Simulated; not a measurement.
# AlInH6 (built on the sites of a database entry of AlH3): from the cell to its phonons, part 3 of 3

Task: relax AlInH6 (built on the sites of a database entry of AlH3), then find its harmonic phonons.

DFT PBEsol, scalar-relativistic, plane waves, PAW.

So far. Step 4 (Relaxing to small forces for the phonons): The largest force component left is 0.48 meV/Å and the pressure is 0.004 GPa, within the tolerances set. The cell now holds 9.55 Å³/atom. Step 5 (Modes at Γ): Before it was imposed, the acoustic sum rule was missed by 4.9e-5 eV/Å² and the charge sum rule by 0.0015 e. Small misses are needed for a sound result but don't prove that mesh and cutoff are converged. The relaxed cell has a = 4.606, c = 12.478 Å (conventional setting).

The structure was built from a prototype and need not be the compound's stable phase.

## 6. Phonons on a q mesh

Stability and thermal properties need the whole zone. Linear response on a 3×3×3 q mesh gives force constants as far as a supercell of that size would, and the tensors from the zone-centre run are typed in so that the long-range dipole term is interpolated apart.

The input, input.yaml:

```yaml
crystal:
  lattice:
    - [2.3028980635, 1.3295771717, 4.1594439441]
    - [-2.3028980635, 1.3295771717, 4.1594439441]
    - [0.0, -2.6591592788, 4.1594423665]
  atoms:
    - { symbol: Al, position: [0.0, 0.0, 0.0] }
    - { symbol: In, position: [0.5, 0.5, 0.5] }
    - { symbol: H, position: [0.9165814507, 0.6106356623, 0.2351242683] }
    - { symbol: H, position: [0.2351242683, 0.9165814507, 0.6106356623] }
    - { symbol: H, position: [0.6106356623, 0.2351242683, 0.9165814507] }
    - { symbol: H, position: [0.0834185493, 0.3893643377, 0.7648757317] }
    - { symbol: H, position: [0.7648757317, 0.0834185493, 0.3893643377] }
    - { symbol: H, position: [0.3893643377, 0.7648757317, 0.0834185493] }
kpoints:
  mp_grid: { grid: [9, 9, 9] }
hamiltonian:
  xc: pbesol
scf:
  occupations: { method: fixed }
output:
  eigenvalues: true
phonons:
  method: dfpt
  qmesh: [3, 3, 3]
  temperatures: { t_max: 1000, t_step: 50 }
  qpath:
    path:
      - [[0.0, 0.0, 0.0], [-0.5, -0.5, -0.5], [-0.5, -0.23478539, -0.76521461]]
      - [[-0.23478539, 0.23478539, -0.5], [0.0, 0.0, -0.5], [0.0, 0.0, 0.0], [0.0, 0.36739269, -0.36739269]]
      - [[-0.36739269, 0.0, -0.63260731], [-0.5, 0.0, -0.5], [0.0, 0.0, 0.0]]
    npoints: 10
  non_analytic_term:
    high_frequency_dielectric_tensor: [[5.8036, 0.0, 0.0], [0.0, 5.8036, 0.0], [0.0, 0.0, 6.2741]]
    born_effective_charges:
      - { species: Al, tensor: [[2.7103, 0.9782, 0.0], [-0.9782, 2.7103, 0.0], [0.0, 0.0, 3.1605]] }
      - { species: In, tensor: [[3.0851, -0.5825, 0.0], [0.5825, 3.0851, 0.0], [0.0, 0.0, 3.3148]] }
      - { species: H, tensor: [[-0.6754, -0.0634, -0.0143], [0.0685, -1.2565, -0.4893], [0.0509, -0.4914, -1.0792]] }
      - { species: H, tensor: [[-1.1089, -0.3189, 0.4309], [-0.187, -0.8229, 0.2323], [0.4001, 0.2898, -1.0792]] }
      - { species: H, tensor: [[-1.1134, 0.1844, -0.4166], [0.3163, -0.8184, 0.257], [-0.451, 0.2016, -1.0792]] }
      - { species: H, tensor: [[-0.6754, -0.0634, -0.0143], [0.0685, -1.2565, -0.4893], [0.0509, -0.4914, -1.0792]] }
      - { species: H, tensor: [[-1.1089, -0.3189, 0.4309], [-0.187, -0.8229, 0.2323], [0.4001, 0.2898, -1.0792]] }
      - { species: H, tensor: [[-1.1134, 0.1844, -0.4166], [0.3163, -0.8184, 0.257], [-0.451, 0.2016, -1.0792]] }
    source: "zone-centre run at this cell"
```

On the command line:

```sh
$ dft run input.yaml --threads 8 --pin off --max-ram 14336MiB --backend cpu --events-out ev --progress --plain --runs-dir out
```

Numbers of over 12 decimals in the logs are rounded to 6 here.

Log:

```text
Warning: phonons: the dynamical matrix that this run interpolates holds no multipole term above the dipole-dipole one, and a site of this crystal is no centre of inversion, so its interpolated transverse optical and acoustic branches and sound speeds can stay off near Gamma, and the density of states and the thermodynamics with them. What a run solves at a wave vector of phonons.qpoints, Gamma apart, where the deck admits one, is free of this, and under fd what a larger phonons.supercell samples
[...]
Crystal: 8 atoms, lattice volume = 76.414 Å³
Basis set: ecut = 420 eV, 1513 PW (Γ), exchange–correlation on 72×72×72 points (8 copies of the dense FFT grid, shifted against one another)
Bands: 19, of which v1, the nominal top of the filled ones, is band 11 counted from 1 (10 counted from 0)
Symmetry: 6 space group operations
k-points: 125 of 729
[...]
SCF iter   1: F=—  HF=-6142.452129 eV  |F-HF|=—  |Δ(HF+E_count)|=         —  Δρ=8.09e-3  dr2=4.10e-2  ethr=1.77e-3  ⟨swp⟩=4.9  Hψ=10716  notcnv=0  defer=735
[...]
SCF iter   8: F=-6142.438160 eV  HF=-6142.438160 eV  |F-HF|=9.09e-13  |Δ(HF+E_count)|=  1.61e-10  Δρ=6.57e-8  dr2=4.02e-12  ethr=1.00e-12  ⟨swp⟩=9.7  Hψ=17126  notcnv=0
SCF 1 converged in 8 iterations: F = -6142.438160 eV  dr2 = 4.02e-12
[...]
DFPT response loops at q = (0, 0, 0) (fractional): preconditioner auto → Resta (q_TF=auto, 2.217 Å⁻¹)  ε∞=11.0 (no band partly filled); β = 1.00, the filter's whole step (`scf.mixing.beta` (0.50) is not read by the response loops at its default; to damp them type it under 1.00, their step now; it binds the ground state too); Broyden in place of MSR1
[...]
SCF converged after 8 iterations
Free energy (F): -6142.438160 eV
[...]
Internal energy: -6142.438160 eV  (E = F + TS)
E sigma→0 (E₀):  -6142.438160 eV
Fermi energy:    3.193082 eV
[...]
--- Band table (eV; the first three rows and the last of 125) ---
  k-point 0: bands = [... 7 lower, 0.9880, 0.9880, 3.1931, 3.1931, 3.6847, 7.8957, 7.8957, 8.6482, ... 4 higher]
  k-point 1: bands = [... 7 lower, 0.5539, 0.9696, 2.9494, 3.0933, 4.0720, 7.6854, 7.9360, 8.8590, ... 4 higher]
  k-point 2: bands = [... 7 lower, 0.5172, 0.9462, 2.4283, 2.7748, 4.7494, 7.1641, 8.0174, 8.7516, ... 4 higher]
  k-point 124: bands = [... 7 lower, 0.7815, 1.1435, 2.1024, 2.2970, 6.7630, 7.2935, 9.3361, 9.8420, ... 4 higher]
--- Phonons (Γ-DFPT): 7 representative perturbations + reference (Σ response iterations 23) ---
  ASR residual: 6.157e-5 → 0.000e0 eV/Å²; symmetrization residual: 7.669e-5 eV/Å²
[...]
--- Phonons (arbitrary-q DFPT): 6 irreducible q on the 3×3×3 mesh ---
  q = [0.0000, 0.0000, 0.0000] (star 1, of the zone-centre solve; hermiticity 6.66e-6, symmetrization 3.33e-6): -0.00 -0.00 -0.00 177.17 177.17 228.77 452.16 455.14 455.14 521.69 521.69 743.44 784.85 791.72 791.72 899.68 942.37 942.37 1190.54 1190.54 1485.02 1528.50 1528.50 1771.14
  q = [0.0000, 0.0000, 0.3333] (star 6, 15 solved perturbations on 729 of 729 k-point pairs: no pair is spared here; hermiticity 2.50e-7, symmetrization 2.15e-12): 83.03 86.21 93.63 192.18 213.25 230.67 455.32 478.15 515.82 544.17 607.70 694.95 787.89 818.51 883.15 916.09 933.49 939.35 1313.21 1344.43 1455.79 1490.50 1698.46 1748.31
[...]
q = [0.3333, 0.3333, 0.3333] (star 2, 7 solved perturbations in 4143 linear systems a pass and spin channel, the states on 729 of 729 k-point pairs; hermiticity 1.15e-4, symmetrization 5.75e-5): 78.59 78.59 109.09 193.53 193.53 247.76 447.93 447.93 520.05 520.05 732.36 748.76 797.89 847.74 847.74 876.62 923.52 923.52 1294.53 1294.53 1472.07 1472.07 1698.18 1747.02
[...]
sum rule: each row above includes the acoustic sum rule's correction from the zone centre's row sums; it moved no ω² by more than (2.18 cm⁻¹)²
  mesh force constants: q→R imaginary residual 0.00e0; ASR residual 6.157e-5 → 0.000e0 eV/Å²; symmetrization residual 6.217e-15 eV/Å²
  interpolated dispersion: 74 rows × 24 modes
  density of states and harmonic sums: on the 18×18×18 q-mesh, interpolated from the force constants of a 3×3×3 supercell (with the dipole–dipole term of supplied tensors)
  largest difference from the sums on the solved wave vectors: F 2.68e-2 eV, S 3.67e-5 and C_V 9.20e-6 eV/K
  zero-point energy: 1.154994 eV/cell   skipped modes (ω ≤ 0): 3   left out of the sums: 2.14e-5 of the cell's modes: C_V's classical limit lies that fraction below 3 k_B per atom; for a crystal, a wire or a layer, F and S can be off by more, and a phonons.interpolated_qmesh denser along its periods is the remedy for the sampling
```

The job ended after 12 min (8 threads of Arm Neoverse V2, shared host; peak memory 2.5 GiB; 1.6 h of CPU time).

This step gave:

* sum-rule residual before enforcement: 6.16e-5 eV/Å²
* lowest frequency on the path: 0 cm⁻¹
* highest frequency on the path or at a solved wavevector: 1771 cm⁻¹
* mean frequency: 776.3 cm⁻¹
* Debye temperature (second moment): 1722 K
* logarithmic mean frequency: 557.9 cm⁻¹
* lowest mode on the q mesh (acoustic modes at Γ apart): 58.86 cm⁻¹
* zero-point energy per atom: 144.4 meV
* heat capacity at 300 K: 11.40 J/(mol atoms K)
* vibrational entropy at 300 K: 11.53 J/(mol atoms K)
* edges of the widest gap between branches, on path and mesh: 944.4, 1150 cm⁻¹

Frequencies (cm⁻¹) solved at each irreducible wavevector; negative means imaginary. Frequencies by wavevector, by row:

```
q in reciprocal lattice units  star  mode 1  mode 2  mode 3  mode 4  mode 22  mode 23  mode 24
                        0 0 0     1       0       0       0   177.2     1528     1528     1771
                   0 0 0.3333     6      83    86.2    93.6   192.2     1490     1698     1748
              0 0.3333 0.3333     6    58.9    60.9    94.5   214.8     1540     1646     1737
             0 0.3333 -0.3333     6    69.3      91    93.2   213.2     1530     1702     1706
         0.3333 0.3333 0.3333     2    78.6    78.6   109.1   193.5     1472     1698     1747
        0.3333 0.3333 -0.3333     6    69.6    86.2    97.4   215.2     1529     1701     1704
```

Interpolated from a 3×3×3 q mesh, with the LO-TO term (at Γ the limit along the path; where Γ stands inside the path, tables give the limit on arrival). The phonon branches at the labelled points (cm⁻¹):

| point | branch 1 | branch 2 | branch 3 | branch 4 | branch 21 | branch 22 | branch 23 | branch 24 |
| --- | --- | --- | --- | --- | --- | --- | --- | --- |
| Γ | 0 | 0 | 0 | 177 | 1528 | 1528 | 1672 | 1771 |
| halfway | 63 | 63 | 91 | 187 | 1496 | 1496 | 1689 | 1759 |
| T | 92 | 92 | 124 | 202 | 1420 | 1420 | 1717 | 1722 |
| halfway | 80 | 84 | 106 | 210 | 1488 | 1492 | 1704 | 1708 |
| H2 | 68 | 69 | 99 | 213 | 1528 | 1531 | 1697 | 1698 |
| jump to H0 | 68 | 69 | 99 | 213 | 1528 | 1531 | 1697 | 1698 |
| halfway | 83 | 88 | 102 | 211 | 1479 | 1496 | 1711 | 1713 |
| L | 94 | 99 | 106 | 194 | 1418 | 1460 | 1722 | 1724 |
| halfway | 69 | 71 | 79 | 189 | 1471 | 1507 | 1689 | 1758 |
| Γ | 0 | 0 | 0 | 177 | 1490 | 1528 | 1675 | 1771 |
| halfway | 57 | 86 | 93 | 195 | 1449 | 1528 | 1682 | 1751 |
| S0 | 69 | 84 | 85 | 216 | 1484 | 1530 | 1693 | 1707 |
| jump to S2 | 69 | 84 | 85 | 216 | 1484 | 1530 | 1693 | 1707 |
| halfway | 66 | 70 | 71 | 220 | 1512 | 1533 | 1666 | 1715 |
| F | 58 | 64 | 68 | 221 | 1524 | 1549 | 1649 | 1718 |
| halfway | 54 | 54 | 99 | 199 | 1505 | 1535 | 1650 | 1752 |
| Γ | 0 | 0 | 0 | 177 | 1499 | 1528 | 1674 | 1771 |

The phonon density of states has structure finer than the step of the table below, so its rows give means over 50 cm⁻¹, whole bins alone (the curve runs from 10 to 1770 cm⁻¹). Peaks (cm⁻¹: height): 90.0: 0.0626, 210.0: 0.0549, 450.0: 0.0388, 550.0: 0.0293, 930.0: 0.0873, 1530.0: 0.0271, 1710.0: 0.0265.

Tetrahedra on a 18×18×18 mesh, mean over bins of 20 cm-1. Interpolated from a 3×3×3 q mesh. The phonon density of states by wavenumber; means over each step:

```csv
wavenumber (cm⁻¹),phonon density of states (1/cm⁻¹/cell)
50,0.0227
100,0.0361
150,0.00172
200,0.0333
250,0.0258
300,0
350,0
400,1.9e-4
450,0.0226
500,0.0204
550,0.0255
600,0.0217
650,0.0161
700,0.0105
750,0.00441
800,0.0222
850,0.0250
900,0.0455
950,0.0258
1000,0
1050,0
1100,0
1150,9.1e-4
1200,0.00482
1250,0.00602
1300,0.00718
1350,0.00745
1400,0.00907
1450,0.0129
1500,0.0230
1550,0.00856
1600,1.5e-6
1650,0.00598
1700,0.0225
```

The partial phonon density of states has structure finer than the step of the table below, so its rows give means over 100 cm⁻¹, whole bins alone (the curve runs from -10 to 1834 cm⁻¹). Peaks (cm⁻¹: height): Al 222.0: 0.0455; H 454.0: 0.0304, 546.8: 0.0271, 801.9: 0.0283, 929.5: 0.0590, 1521.1: 0.0265, 1706.7: 0.0246; In 82.8: 0.0517.

Phonopy on the run's constants, 15x15x15 mesh, Gaussian sigma 13.2 cm-1. Interpolated from a 3×3×3 q mesh. The partial phonon density of states by wavenumber; means over each step; values in 1/cm⁻¹/cell:

| wavenumber (cm⁻¹) | Al | H | In |
| --- | --- | --- | --- |
| 100 | 0.00181 | 4.1e-4 | 0.0253 |
| 200 | 0.0225 | 0.00264 | 0.00190 |
| 300 | 0.00242 | 2.6e-4 | 2.4e-4 |
| 400 | 2.8e-5 | 0.00430 | 1.4e-5 |
| 500 | 4.2e-4 | 0.0235 | 5.3e-5 |
| 600 | 5.6e-4 | 0.0206 | 5.5e-5 |
| 700 | 1.7e-4 | 0.00996 | 2.6e-5 |
| 800 | 3.8e-4 | 0.0169 | 7.3e-5 |
| 900 | 9.9e-4 | 0.0395 | 1.7e-4 |
| 1000 | 4.3e-5 | 0.00221 | 6.6e-6 |
| 1100 | 0 | 7.4e-5 | 0 |
| 1200 | 1.3e-6 | 0.00430 | 0 |
| 1300 | 1.8e-5 | 0.00687 | 0 |
| 1400 | 4.3e-5 | 0.00915 | 2.7e-6 |
| 1500 | 1.6e-4 | 0.0188 | 2.0e-5 |
| 1600 | 8.9e-6 | 0.00105 | 3.6e-7 |
| 1700 | 1.1e-4 | 0.0174 | 1.7e-5 |

Harmonic thermodynamic functions per atom, from the density of states. Interpolated from a 3×3×3 q mesh. Thermodynamic functions, by row:

```csv
T (K),F_vib (meV/atom),S (J/mol-atom/K),C_V (J/mol-atom/K)
0,144.4,0,0
50,144.2,1.243,2.256
100,142.9,3.506,4.386
200,137.1,7.633,7.952
300,127.2,11.53,11.4
400,113.3,15.21,14.26
500,95.75,18.65,16.5
600,74.76,21.81,18.2
700,50.62,24.72,19.5
800,23.6,27.39,20.48
900,-6.08,29.85,21.24
1000,-38.21,32.12,21.83
```

Harmonic mean-square displacement, third of the trace. Interpolated from a 3×3×3 q mesh. Mean square displacements, by row:

```csv
T (K),Al1 U_eq (Å²),In2 U_eq (Å²),H3 U_eq (Å²),H4 U_eq (Å²),H5 U_eq (Å²),H6 U_eq (Å²),H7 U_eq (Å²),H8 U_eq (Å²)
0,0.0031,0.00179,0.0216,0.0216,0.0216,0.0216,0.0216,0.0216
100,0.00428,0.00375,0.02254,0.02254,0.02254,0.02254,0.02254,0.02254
300,0.00958,0.01036,0.02813,0.02813,0.02813,0.02813,0.02813,0.02813
600,0.01843,0.02055,0.04188,0.04188,0.04188,0.04188,0.04188,0.04188
```

Symmetry leaves 6 wavevectors to solve. The lowest mode among them, the acoustic zeros apart, lies at q = (0, 0.333, 0.333) and is real, 58.9 cm⁻¹.

## 7. Isotope substitution, element H, natural mass 1.008 amu

An isotope changes the mass and not the force constants, so no new electronic calculation is needed; the shifts show which modes move this element.

The same force constants with the mass of H changed from 1.008 to 2.014 u (phonopy, no LO-TO term). Both lists are sorted by frequency; levels can cross, so a row need not hold one and the same mode. Modes under 3 cm⁻¹ are left out. Isotope shifts, by row, the first 40 of 60 rows:

| q | rank | natural mass (cm⁻¹) | changed mass (cm⁻¹) |
| --- | --- | --- | --- |
| 0 0 0 | 4 | 177.2 | 167.3 |
| 0 0 0 | 5 | 177.2 | 167.3 |
| 0 0 0 | 6 | 228.8 | 207.9 |
| 0 0 0 | 7 | 452.2 | 322 |
| 0 0 0 | 8 | 455.1 | 322 |
| 0 0 0 | 9 | 455.1 | 349.7 |
| 0 0 0 | 10 | 521.7 | 377.9 |
| 0 0 0 | 11 | 521.7 | 377.9 |
| 0 0 0 | 12 | 743.4 | 525.9 |
| 0 0 0 | 13 | 784.9 | 555.2 |
| 0 0 0 | 14 | 791.7 | 587.2 |
| 0 0 0 | 15 | 791.7 | 587.2 |
| 0 0 0 | 16 | 899.7 | 649.4 |
| 0 0 0 | 17 | 942.4 | 666.7 |
| 0 0 0 | 18 | 942.4 | 666.7 |
| 0 0 0 | 19 | 1191 | 842.2 |
| 0 0 0 | 20 | 1191 | 842.2 |
| 0 0 0 | 21 | 1485 | 1057 |
| 0 0 0 | 22 | 1528 | 1088 |
| 0 0 0 | 23 | 1528 | 1088 |
| 0 0 0 | 24 | 1771 | 1253 |
| 0 0 0.3333 | 1 | 83.03 | 82.18 |
| 0 0 0.3333 | 2 | 86.21 | 85.48 |
| 0 0 0.3333 | 3 | 93.63 | 92.37 |
| 0 0 0.3333 | 4 | 192.2 | 180.8 |
| 0 0 0.3333 | 5 | 213.2 | 201.6 |
| 0 0 0.3333 | 6 | 230.7 | 221.8 |
| 0 0 0.3333 | 7 | 455.3 | 323.9 |
| 0 0 0.3333 | 8 | 478.1 | 338.7 |
| 0 0 0.3333 | 9 | 515.8 | 374.2 |
| 0 0 0.3333 | 10 | 544.2 | 395.8 |
| 0 0 0.3333 | 11 | 607.7 | 433.8 |
| 0 0 0.3333 | 12 | 695 | 495.9 |
| 0 0 0.3333 | 13 | 787.9 | 559.9 |
| 0 0 0.3333 | 14 | 818.5 | 600.1 |
| 0 0 0.3333 | 15 | 883.1 | 635.9 |
| 0 0 0.3333 | 16 | 916.1 | 651.3 |
| 0 0 0.3333 | 17 | 933.5 | 662.8 |
| 0 0 0.3333 | 18 | 939.4 | 680.4 |
| 0 0 0.3333 | 19 | 1313 | 930.6 |

A mode of this element alone would shift by -29.26 %. The highest zone-centre frequency without the field goes from 1771.1 to 1253.0 cm⁻¹ (-29.3 %). The product of the frequency ratios over all optical modes at Γ is 0.002; the product rule, (m/m′)^(3k/2) (M′/M)^(3/2) with k = 6 such atoms and M the mass of the cell, gives 0.002.

## 8. Isotope substitution, element In, natural mass 114.818 amu

The same for In, from 114.82 to 112.90 u.

A mode of this element alone would shift by +0.84 %. The highest zone-centre frequency without the field goes from 1771.1 to 1771.1 cm⁻¹ (+0.0 %). The product of the frequency ratios over all optical modes at Γ is 1.006; the product rule, (m/m′)^(3k/2) (M′/M)^(3/2) with k = 1 such atoms and M the mass of the cell, gives 1.006.

## 9. Results

| Property | Result |
| --- | --- |
| space group after relaxation (within 0.01 Å) | R-3 |
| volume per atom | 9.55 Å³ |
| gap on the k-mesh | 0.492 eV |
| highest optical mode at the zone centre (no LO-TO term) | 1771 cm⁻¹ |
| top of the zone-centre spectrum with the field | 1771 cm⁻¹ |
| lowest optical zone-centre mode | 177 cm⁻¹ |
| mean high-frequency dielectric constant | 5.96 |
| mean static dielectric constant | 20.0 |
| largest Born charge (third of the trace) | 3.16 e |
| lowest mode on the q mesh (acoustic modes at Γ apart) | 58.9 cm⁻¹ |
| highest frequency on the path or at a solved wavevector | 1771 cm⁻¹ |
| zero-point energy per atom | 144 meV |
| heat capacity at 300 K | 11.4 J/(mol atoms K) |
| vibrational entropy at 300 K | 11.5 J/(mol atoms K) |
| Debye temperature (second moment) | 1722 K |
| imaginary modes on the 3×3×3 q mesh | none |

The structure is a minimum as far as tested: no mode is imaginary at the 6 irreducible wavevectors of the 3×3×3 mesh, and the softest away from the acoustic zeros lies at 59 cm⁻¹. Without the field, the optical modes at Γ span 177 to 1771 cm⁻¹. The highest mode in this list at Γ, 1771.1 cm⁻¹, is mostly motion of H (100 % of the kinetic energy). The macroscopic field leaves the top of the zone-centre spectrum where it is. Lattice motion raises the mean dielectric constant from 5.960 to 20.04. The strongest infrared line is at 1528 cm⁻¹. Averaged over orientations, the strongest Raman line at 532 nm and 300 K is at 785 cm⁻¹. The tensors are the static, non-resonant ones, while 532 nm light (2.33 eV) lies above the computed gap. On the path and the mesh, the widest gap between branches runs from 944 to 1150 cm⁻¹. The program warns that the interpolation holds no quadrupole term, so branches close to Γ can be off in this crystal. The starting cell was built on a prototype and not taken from a measurement, so the phase need not exist. These are harmonic frequencies at zero temperature: anharmonic shifts, linewidths and thermal expansion are left out.

[Logs are printed without paths, hosts, clocks, repeated set-up lines and the standing remarks that a program may print on its own settings, such as how far it seeks lower states.]

[Hosts, paths, dates, database ids (printed as entryN), source tags and the programs' standing remarks are cut or masked in the printed files.]
